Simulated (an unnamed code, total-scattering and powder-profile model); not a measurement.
# Cell from a noisy scan: CdGa2Mo4

Simulated profile: kinematic lines, pseudo-Voigt shape with a Gaussian part from the instrument and a Lorentzian part 0.9λ/(D cos θ) + 4ε tan θ from the sample; no absorption or asymmetry.

Set-up: Cu Kα1+Kα2 X-rays, λ = 1.5406 Å (Kα1); 5° to 55° in steps of 0.01°; instrument width H² = U tan²θ + V tan θ + W with U = 0.0196, V = -0.00274, W = 0.00402 deg²; strongest peak 3000 counts, Poisson noise, background 5 % of it at low angle. The phase is pure CdGa2Mo4. The structure is made up (other elements in a known structure type) and was relaxed with DFT (PBE) in that symmetry; it need not be stable. Peaks picked from the smoothed scan:

```tsv
2θ (°)	height	FWHM (°)
16.024	83.5	0.154
18.488	14.9	0.158
23.632	29.2	0.182
28.674	98.7	0.205
29.445	41.7	0.198
32.357	39.3	0.222
33.648	5.9	0.236
37.494	41.6	0.229
38.660	100.0	0.250
40.477	27.8	0.256
44.327	7.1	0.241
45.319	38.0	0.283
47.363	19.9	0.306
48.299	3.9	0.228
49.428	2.3	0.264
51.309	6.5	0.329
52.173	2.8	0.255
54.471	12.1	0.278
```

Picked widths are read at half the prominence, so those of peaks with close neighbours or at the end of the range are artefacts. Each line has a Kα2 partner, which isn't picked apart here.

**Task.** Index the well-separated peaks and refine the cell.

On tetragonal axes (1/d² = (h² + k²)/a² + l²/c²) the peaks free of neighbours at other d are 16.024° = 002, 18.488° = 101, 23.632° = 110, 28.674° = 112, 29.445° = 103, 32.357° = 004, 33.648° = 200, 37.494° = 202, 38.660° = 121, 40.477° = 114, 44.327° = 105, 45.319° = 123, 47.363° = 204, 48.299° = 220, 49.428° = 006, 51.309° = 222, 52.173° = 301, 54.471° = 130. Least squares on the picked positions gives a = 5.3219 Å, c = 11.0555 Å, r.m.s. 0.0191° in 2θ. Where Kα1 and Kα2 aren't resolved the maximum lies above the Kα1 position, which biases the cell low.

The simulation used a = 5.3238 Å, c = 11.0615 Å in I-4, with crystallites of 100 nm and microstrain 0.001; 18 lines above 0.2 % of the strongest lie in the range and 18 maxima were picked. The fitted edges miss the true ones by up to 0.0060 Å.

All indices obey h+k+l=2n, so the lattice is body-centred (I). The space group sets no further condition on zones or rows. Absences alone leave I4, I-4, I4/m, I422, I4mm, I-4m2, I-42m and I4/mmm; intensities must choose among them.

Cost of the run (unnamed code, cell relaxation, PBE, CdGa2Mo4, 7 atoms, k-mesh 7×7×7, cutoff 420 eV): 2.3 min of wall time on 4 threads of Arm Neoverse V2, shared host.

[Logs are printed without paths, hosts, clocks, repeated set-up lines and the standing remarks that a program may print on its own settings, such as how far it seeks lower states.]

[A formula made up here can match a known compound.]
